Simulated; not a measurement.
## Optical response of MoS2

What colour and refractive index does MoS2 have at this level of theory? The cell comes from an older database entry, whose edges can differ from later determinations, mostly by under a per cent.

Program: an electronic-structure code. Level of theory: DFT, PBE, plane-wave PAW, default files, scalar-relativistic, independent-particle optical response without local fields. Results are calculated unless marked as measured.

The database entry behind the starting cell differs from later determinations by our own check (about 0.3 % long), so it need not match the best structure at ambient conditions.

### 1. The starting structure

Symmetry: P6_3/mmc, No. 194, hexagonal system. The conventional cell has a = 3.169 Å, b = 3.169 Å, c = 12.324 Å, α = 90.00°, β = 90.00°, γ = 120.00°. Mo has 6 S at 2.41 Å nearest. Nearest to S lie 3 Mo at 2.41 Å. Farther neighbours and most contacts between anions are not listed.

### 2. Ground state and bands

First the ground state: is it a metal or has it a gap?

This step: DFT, PBE, plane-wave PAW, default files, scalar-relativistic, ground state.

input.yaml reads:

```yaml
crystal:
  lattice:
    - [3.169, 0.0, 0.0]
    - [-1.5845, 2.7444345046, 0.0]
    - [0.0, 0.0, 12.324]
  atoms:
    - { symbol: Mo, position: [0.6666666667, 0.3333333333, 0.75] }
    - { symbol: Mo, position: [0.3333333333, 0.6666666667, 0.25] }
    - { symbol: S, position: [0.6666666667, 0.3333333333, 0.377] }
    - { symbol: S, position: [0.3333333333, 0.6666666667, 0.877] }
    - { symbol: S, position: [0.6666666667, 0.3333333333, 0.123] }
    - { symbol: S, position: [0.3333333333, 0.6666666667, 0.623] }
kpoints:
  mp_grid: { grid: [9, 9, 2] }
  band_path:
    path:
      - [[0.0, 0.0, 0.0], [0.5, 0.0, 0.0], [0.33333333, 0.33333333, 0.0], [0.0, 0.0, 0.0], [0.0, 0.0, 0.5], [0.5, 0.0, 0.5], [0.33333333, 0.33333333, 0.5], [0.0, 0.0, 0.5]]
      - [[0.5, 0.0, 0.5], [0.5, 0.0, 0.0]]
      - [[0.33333333, 0.33333333, 0.0], [0.33333333, 0.33333333, 0.5]]
    npoints: 5
scf:
  occupations: { method: fermi_dirac, width: 0.05 }
  n_extra_bands: 10
hamiltonian:
  xc: pbe
  pseudopotentials: { kind: paw }
output:
  forces: true
  stress: true
  populations: true
  write_bands: true
```

Launch:

```sh
$ dft run input.yaml --threads 4 --pin off --max-ram 8192MiB --backend cpu --events-out ev --progress --plain --runs-dir out
```

Numbers of over 12 decimals in the logs are rounded to 6 here.

The program printed:

```text
scf.n_extra_bands = 10 over 26 filled bands (N_el = 52.0): the run solves 36 bands
Engine: dft, x86_64-unknown-linux-gnu
Pseudopotentials: kind: paw
Pseudopotential: Mo, paw, valence charge 14, recommended cutoff 420 eV (normal), Mo.paw
Pseudopotential: S, paw, valence charge 6, recommended cutoff 420 eV (normal), S.paw
Functional definition: PBE
  parameter kappa = 0.804
  parameter beta = 0.066725
  exchange = pbe_x(kappa = kappa, mu = beta*pi^2/3)
  correlation = pbe_c(beta = beta)
Crystal: 6 atoms, lattice volume = 107.183 Å³
Basis set: ecut = 420 eV, 2081 PW (Γ), exchange–correlation on 48×48×180 points (8 copies of the dense FFT grid, shifted against one another)
Bands: 36, of which v1, the nominal top of the filled ones, is band 26 counted from 1 (25 counted from 0)
Symmetry: 24 space group operations
Space group: P63/mmc (ITA 194), of the structure as read, at distance tolerance 4.8e-5 Å
k-points: 24 of 162
Non-local potential: Mo, projectors of the file, l = 0: 3, l = 1: 2, l = 2: 2, l = 3: 1
Non-local potential: S, projectors of the file, l = 0: 2, l = 1: 2, l = 2: 2
PAW form: soft (Blöchl's): semilocal exchange-correlation on the pseudo side does not see the compensation charge
PAW one-centre angular grid: Mo, 590 points (default); XC on 64 Gauss nodes
PAW one-centre angular grid: S, 110 points (default); XC on 64 Gauss nodes
Initial density: superposition of atomic densities (neutral atoms: chi_scale 0, normalization atom), corrected by the library's trained network
Initial wavefunctions: pseudopotential atomic-orbital guess
Functional: x = pbe(κ = 0.804, μ = 0.219515), c = pbe(β = 0.066725)
SCF iter   1: F=—  HF=-13525.527696 eV  |F-HF|=—  |Δ(HF+E_count)|=         —  Δρ=5.48e-3  dr2=7.72e-3  ethr=1.77e-3  ⟨swp⟩=6.7  Hψ=3841  notcnv=0  defer=1
preconditioner: auto → Resta (q_TF=auto, 2.418 Å⁻¹)  ε∞=6.7  [insulator: Δε(μ)=0.963 eV  Ē_g=8.989 eV  σ=0.050 eV  W_gap=1.00  n_scr=26 (ndim 8)  ℏωp=21.5 eV  f_vac=0.016  D(μ)=0.00/eV (n_scr^D=0)  ε∞_Penn≈6.7]
SCF iter   2: F=—  HF=-13525.536134 eV  |F-HF|=—  |Δ(HF+E_count)|=   8.44e-3  Δρ=3.12e-3  dr2=2.42e-3  ethr=1.48e-5  ⟨swp⟩=2.0  Hψ=1464  notcnv=0  defer=9
SCF iter   3: F=—  HF=-13525.540982 eV  |F-HF|=—  |Δ(HF+E_count)|=   4.85e-3  Δρ=9.02e-4  dr2=2.03e-3  ethr=4.66e-6  ⟨swp⟩=2.1  Hψ=1212  notcnv=0  defer=9
SCF iter   4: F=—  HF=-13525.540777 eV  |F-HF|=—  |Δ(HF+E_count)|=   2.05e-4  Δρ=1.31e-4  dr2=2.22e-5  ethr=3.90e-6  ⟨swp⟩=1.9  Hψ=898  notcnv=0  defer=9
SCF iter   5: F=—  HF=-13525.540918 eV  |F-HF|=—  |Δ(HF+E_count)|=   1.41e-4  Δρ=6.19e-5  dr2=3.59e-6  ethr=4.27e-8  ⟨swp⟩=2.1  Hψ=1106  notcnv=0  defer=9
SCF iter   6: F=—  HF=-13525.540921 eV  |F-HF|=—  |Δ(HF+E_count)|=   3.15e-6  Δρ=1.04e-5  dr2=1.94e-7  ethr=6.90e-9  ⟨swp⟩=2.0  Hψ=1158  notcnv=0  defer=9
SCF iter   7: F=-13525.540921 eV  HF=-13525.540921 eV  |F-HF|=2.70e-9  |Δ(HF+E_count)|=   5.07e-8  Δρ=2.66e-6  dr2=1.35e-8  ethr=1.92e-10  ⟨swp⟩=8.8  Hψ=3262  notcnv=0
SCF 1 converged in 7 iterations: F = -13525.540921 eV  dr2 = 1.35e-8
  greatest PAW one-centre occupation: 0.998 electrons in one spin orbital (limit 2), on the Mo atom at site 1 (counted from 0), in its partial waves of l = 0
NSCF: frozen V_eff on 48 k-points
SCF converged after 7 iterations
Free energy (F): -13525.540921 eV
Harris-Foulkes:  -13525.540921 eV  (|F-HF|=2.70e-9)
Internal energy: -13525.540918 eV  (E = F + TS)
E sigma→0 (E₀):  -13525.540919 eV
Entropy (-TS):   -0.000003 eV (-0.001 meV/atom)
Fermi energy:    11.311096 eV
--- Per-component energies (eV) ---
  E_band       = -312.452351
  E_kinetic    = 1312.078877
  E_local      = -3923.157144  (includes V_loc(G=0)·N_el)
  E_nonlocal   = 398.372477
  E_hartree    = 1508.569050
  E_xc         = -757.135379
  E_vxc        = -810.202426  (∫ρ·V_xc dr)
  E_paw        = -8803.052435  (= ΣΔE_a)
  E_vpaw       = -306.676313  (= ΣTr[D̂ρ^β])
  E_aug_tail   = 0.000083  (compensation charges beyond the density's cutoff)
  E_ewald      = -3261.216446
  E_smearing   = -0.000003  (= −TS)
  E_closure    = -0.000000  (closes the sum)
  Σ components = -13525.540921   (vs F -13525.540921, Δ=0.00e0)
--- Forces (eV/Å), atoms counted from 1 ---
  atom   1  Mo     0.00000000     0.00000000     0.00000000
  atom   2  Mo    -0.00000000    -0.00000000     0.00000000
  atom   3  S      0.00000000    -0.00000000    -0.06514572
  atom   4  S     -0.00000000     0.00000000    -0.06514572
  atom   5  S     -0.00000000    -0.00000000     0.06514572
  atom   6  S      0.00000000     0.00000000     0.06514572
  max |Σ_I F_I| component: 3.47e-18 eV/Å
--- Stress (GPa, compression-positive) ---
        1.850411       0.000000       0.000000
        0.000000       1.850411      -0.000000
        0.000000      -0.000000       2.270696
  P = ⅓ Tr σ = 1.9905 GPa (19.905 kbar)
--- Band table (eV; the first three rows and the last of 24) ---
  k-point 0: bands = [... 22 lower, 8.7672, 9.7121, 9.7501, 10.8973, 12.9945, 12.9945, 13.0225, 13.0225, ... 6 higher]
  k-point 1: bands = [... 22 lower, 8.7438, 8.7438, 10.6308, 10.6308, 12.9999, 12.9999, 12.9999, 12.9999, ... 6 higher]
  k-point 2: bands = [... 22 lower, 8.8726, 9.7579, 9.8658, 10.5367, 12.7826, 12.8118, 12.9159, 12.9458, ... 6 higher]
  k-point 23: bands = [... 22 lower, 8.0259, 8.0259, 10.2005, 10.2005, 11.9460, 11.9460, 13.1987, 13.1987, ... 6 higher]
--- Löwdin populations: 6 sites ---
  site symbol       q [e]
     0     Mo     13.6786
     1     Mo     13.6786
     2      S      6.0612
     3      S      6.0612
     4      S      6.0612
     5      S      6.0612
  spilling = 0.007650 (of n_electrons = 52.000000)
```

Wall time 7.5 s (4 threads of Intel Xeon at 2.50GHz (Skylake/Cascade Lake), shared host); peak memory 0.48 GiB.

The column dr2 measures how far the density is from self-consistency, as an energy; F and HF (Harris–Foulkes) agree once it is small.

This step gave:

- free energy: -13525.5409 eV
- Fermi energy: 11.31 eV
- gap by band count: 0.9596 eV
- electrons: 52
- symmetry operations: 24
- pressure: 1.991 GPa
- volume: 107.2 Å³
- gap on the path: 0.9268 eV
- least direct gap on the path: 1.654 eV

There is a gap, 0.93 eV on the path, so no carriers' term is needed. The cell is left with a pressure of 2.0 GPa and forces up to 0.07 eV/Å, as it stands unrelaxed at this level.

The electronic bands at the labelled points (eV, zero at the Fermi level; v1 is the highest filled band, c1 the lowest empty one):

| point | v4 | v3 | v2 | v1 | c1 | c2 | c3 | c4 |
| --- | --- | --- | --- | --- | --- | --- | --- | --- |
| Γ | -2.54 | -1.60 | -1.56 | -0.41 | 1.68 | 1.68 | 1.71 | 1.71 |
| 0.40 of the way | -2.55 | -1.74 | -1.68 | -1.46 | 0.90 | 1.32 | 1.49 | 1.54 |
| M | -2.14 | -1.95 | -1.81 | -1.69 | 1.18 | 1.23 | 1.58 | 1.84 |
| 0.40 of the way | -2.95 | -2.76 | -1.56 | -1.38 | 1.10 | 1.23 | 1.74 | 1.98 |
| K | -3.11 | -3.11 | -1.18 | -1.02 | 0.63 | 0.63 | 1.43 | 2.42 |
| 0.40 of the way | -2.36 | -2.29 | -1.86 | -1.86 | 0.51 | 1.35 | 1.43 | 1.51 |
| Γ | -2.54 | -1.60 | -1.56 | -0.41 | 1.68 | 1.68 | 1.71 | 1.71 |
| 0.60 of the way | -2.55 | -2.39 | -0.96 | -0.51 | 1.69 | 1.69 | 1.70 | 1.70 |
| A | -2.57 | -2.57 | -0.68 | -0.68 | 1.69 | 1.69 | 1.69 | 1.69 |
| 0.60 of the way | -2.58 | -2.58 | -1.99 | -1.99 | 1.18 | 1.18 | 1.20 | 1.20 |
| L | -2.04 | -2.04 | -1.74 | -1.74 | 1.20 | 1.20 | 1.72 | 1.72 |
| 0.40 of the way | -2.95 | -2.95 | -1.46 | -1.46 | 1.17 | 1.17 | 1.83 | 1.83 |
| H | -3.29 | -3.29 | -1.11 | -1.11 | 0.64 | 0.64 | 1.89 | 1.89 |
| 0.60 of the way | -2.08 | -2.08 | -1.65 | -1.65 | 0.94 | 0.94 | 1.39 | 1.39 |
| A | -2.57 | -2.57 | -0.68 | -0.68 | 1.69 | 1.69 | 1.69 | 1.69 |
| jump to L | -2.04 | -2.04 | -1.74 | -1.74 | 1.20 | 1.20 | 1.72 | 1.72 |
| 0.40 of the way | -2.10 | -1.99 | -1.78 | -1.71 | 1.19 | 1.22 | 1.64 | 1.79 |
| M | -2.14 | -1.95 | -1.81 | -1.69 | 1.18 | 1.23 | 1.58 | 1.84 |
| jump to K | -3.11 | -3.11 | -1.18 | -1.02 | 0.63 | 0.63 | 1.43 | 2.42 |
| 0.40 of the way | -3.16 | -3.16 | -1.17 | -1.04 | 0.63 | 0.63 | 1.51 | 2.33 |
| H | -3.29 | -3.29 | -1.11 | -1.11 | 0.64 | 0.64 | 1.89 | 1.89 |

### 3. Spectrum

The spectrum is a sum over vertical transitions between filled and empty bands at the fixed density, so many empty bands are needed.

This step: DFT, PBE, plane-wave PAW, default files, scalar-relativistic, independent-particle optical response without local fields.

input.yaml, the sections that differ from step 2:

```yaml
kpoints:
  mp_grid: { grid: [9, 9, 2] }
scf:
  occupations: { method: fixed }
output:
  optics:
    e_range: [0, 14]
    de: 0.05
    sigma: 0.1
    nscf_kmesh: { grid: [9, 9, 2] }
    bands: { spectra_wanted_up_to: 14 }
# crystal, hamiltonian: as in step 2
```

The program printed:

```text
[...]
Crystal: 6 atoms, lattice volume = 107.183 Å³
Basis set: ecut = 420 eV, 2081 PW (Γ)
Bands: 32, of which v1, the nominal top of the filled ones, is band 26 counted from 1 (25 counted from 0)
Symmetry: 24 space group operations
[...]
k-points: 24 of 162
[...]
SCF iter   1: F=—  HF=-13525.527068 eV  |F-HF|=—  |Δ(HF+E_count)|=         —  Δρ=5.47e-3  dr2=7.49e-3  ethr=1.77e-3  ⟨swp⟩=5.0  Hψ=2798  notcnv=0  defer=74
[...]
SCF iter  10: F=-13525.540966 eV  HF=-13525.540966 eV  |F-HF|=1.82e-12  |Δ(HF+E_count)|=  2.18e-11  Δρ=2.32e-8  dr2=1.08e-12  ethr=1.00e-12  ⟨swp⟩=8.7  Hψ=2743  notcnv=0
SCF 1 converged in 10 iterations: F = -13525.540966 eV  dr2 = 1.08e-12
[...]
NSCF: frozen V_eff on 24 k-points
[...]
output.optics: what the bands over the 65 summed would add to eps1, eps2 and the energy-loss function is held between a lower and an upper bound (7 Lanczos steps). eps1, eps2 and their loss function (loss_summed_bands) are given on every row as the summed bands alone make them. Along an axis, on a row where the two bounds hold the loss function to about 1 % of the greater of itself and 0.5 % of |1/eps|, its cell (loss_completed) is given, with the completed eps1 and eps2 that it is formed of (a cell that is left empty reads nan in the table and null in the record). The two bounds hold it so along every axis on all 281 rows up to 14.000 eV. [rest of the remark cut]
SCF converged after 10 iterations
Free energy (F): -13525.540966 eV
[...]
Internal energy: -13525.540966 eV  (E = F + TS)
E sigma→0 (E₀):  -13525.540966 eV
Fermi energy:    10.897347 eV
[...]
--- Band table (eV; the first three rows and the last of 24) ---
  k-point 0: bands = [... 22 lower, 8.7672, 9.7121, 9.7501, 10.8973, 12.9945, 12.9945, 13.0225, 13.0225, ... 2 higher]
  k-point 1: bands = [... 22 lower, 8.7439, 8.7439, 10.6308, 10.6308, 12.9999, 12.9999, 12.9999, 12.9999, ... 2 higher]
  k-point 2: bands = [... 22 lower, 8.8726, 9.7579, 9.8658, 10.5367, 12.7826, 12.8118, 12.9159, 12.9458, ... 2 higher]
  k-point 23: bands = [... 22 lower, 8.0259, 8.0259, 10.2005, 10.2005, 11.9460, 11.9460, 13.1987, 13.1987, ... 2 higher]
```

Run time: 84 s. Hardware: 4 threads; peak memory 1.2 GiB.

Numbers from this step:

```
electronic dielectric constant ε∞, mean over x, y and z (by symmetry where fewer were run)                                                          : 14.10
absorption onset, first axis (α over 10⁴ cm⁻¹, or the direct gap if that lies higher)                                                               : 1.654 eV
main peak of Im epsilon, first axis                                                                                                                 : 2.897 eV
centre of weight of the strongest loss peak in the window                                                                                           : 8.466 eV
photocurrent from vertical transitions in a film 500 nm thick on a perfect mirror (two passes), AM1.5G, no front reflection, all carriers collected : 23.87 mA/cm²
least direct gap on the mesh                                                                                                                        : 1.654 eV
bands summed                                                                                                                                        : 65
spectra valid up to                                                                                                                                 : 19.62 eV
program's estimate of the k-sum error in Im epsilon                                                                                                 : 0.08 %
electrons in the f-sum                                                                                                                              : 39.65
```

The Im ε has structure finer than the step of the table below, so its rows give means over 0.25 eV, whole bins alone (the curve runs from 0 to 14 eV). Peaks (eV: height): E ∥ x or y 2.900: 29.7, 4.350: 18.4, 10.300: 6.13; E ∥ z 5.500: 24.8, 9.450: 9.80.

The Im ε by photon energy; means over each step:

```csv
photon energy (eV),E ∥ x or y,E ∥ z
1.25,0,0
1.50,0.210,2.8e-5
1.75,4.70,0.00236
2.00,8.02,0.0186
2.25,13.5,0.844
2.50,27.0,5.30
2.75,28.8,5.33
3.00,27.6,4.72
3.25,17.4,5.60
3.50,13.9,4.26
3.75,13.7,4.92
4.00,15.6,7.69
4.25,16.9,6.23
4.50,15.4,9.33
4.75,13.0,16.6
5.00,11.7,19.0
5.25,11.2,19.9
5.50,11.2,23.8
5.75,9.09,16.5
6.00,8.17,9.85
6.25,6.51,7.66
6.50,5.70,6.06
6.75,5.22,5.27
7.00,4.86,5.16
7.25,4.65,5.73
7.50,4.21,6.44
7.75,3.57,6.20
8.00,2.29,4.77
8.25,1.87,5.41
8.50,1.72,6.90
8.75,1.80,8.45
9.00,2.88,9.09
9.25,3.55,9.00
9.50,3.85,9.43
9.75,4.24,7.69
10.00,5.26,7.52
10.25,5.99,6.43
10.50,5.78,5.08
10.75,5.26,4.13
11.00,5.26,3.56
11.25,5.14,4.06
11.50,4.58,4.93
11.75,3.88,4.22
12.00,3.53,3.43
12.25,3.36,2.76
12.50,3.12,2.67
12.75,3.01,2.25
13.00,2.74,1.99
13.25,2.61,1.93
13.50,2.49,1.84
13.75,2.71,2.00
```

The Re ε by photon energy:

| photon energy (eV) | E ∥ x or y | E ∥ z |
| --- | --- | --- |
| 0.0 | 16.2 | 9.92 |
| 0.5 | 16.6 | 10.0 |
| 1.0 | 18.0 | 10.4 |
| 1.5 | 22.2 | 11.0 |
| 2.0 | 25.2 | 12.6 |
| 2.5 | 24.6 | 14.7 |
| 3.0 | 3.51 | 11.8 |
| 3.5 | 3.62 | 11.5 |
| 4.0 | 3.81 | 13.6 |
| 4.5 | -1.85 | 18.1 |
| 5.0 | -1.81 | 10.4 |
| 5.5 | -3.11 | 1.45 |
| 6.0 | -3.73 | -5.15 |
| 6.5 | -2.67 | -1.97 |
| 7.0 | -1.95 | 0.641 |
| 7.5 | -1.99 | 1.83 |
| 8.0 | -2.00 | 1.40 |
| 8.5 | -0.0179 | 3.47 |
| 9.0 | 1.92 | 1.12 |
| 9.5 | 1.72 | -1.62 |
| 10.0 | 1.90 | -2.82 |
| 10.5 | -0.205 | -3.81 |
| 11.0 | -0.583 | -2.30 |
| 11.5 | -1.79 | -2.07 |
| 12.0 | -1.58 | -3.12 |
| 12.5 | -1.69 | -2.53 |
| 13.0 | -1.52 | -2.07 |
| 13.5 | -1.31 | -1.50 |
| 14.0 | -1.71 | -0.810 |

[end of part 1 of 2]

[Logs are printed without paths, hosts, clocks, repeated set-up lines and the standing remarks that a program may print on its own settings, such as how far it seeks lower states.]

[Hosts, paths, dates, database ids (printed as entryN), source tags and the programs' standing remarks are cut or masked in the printed files.]
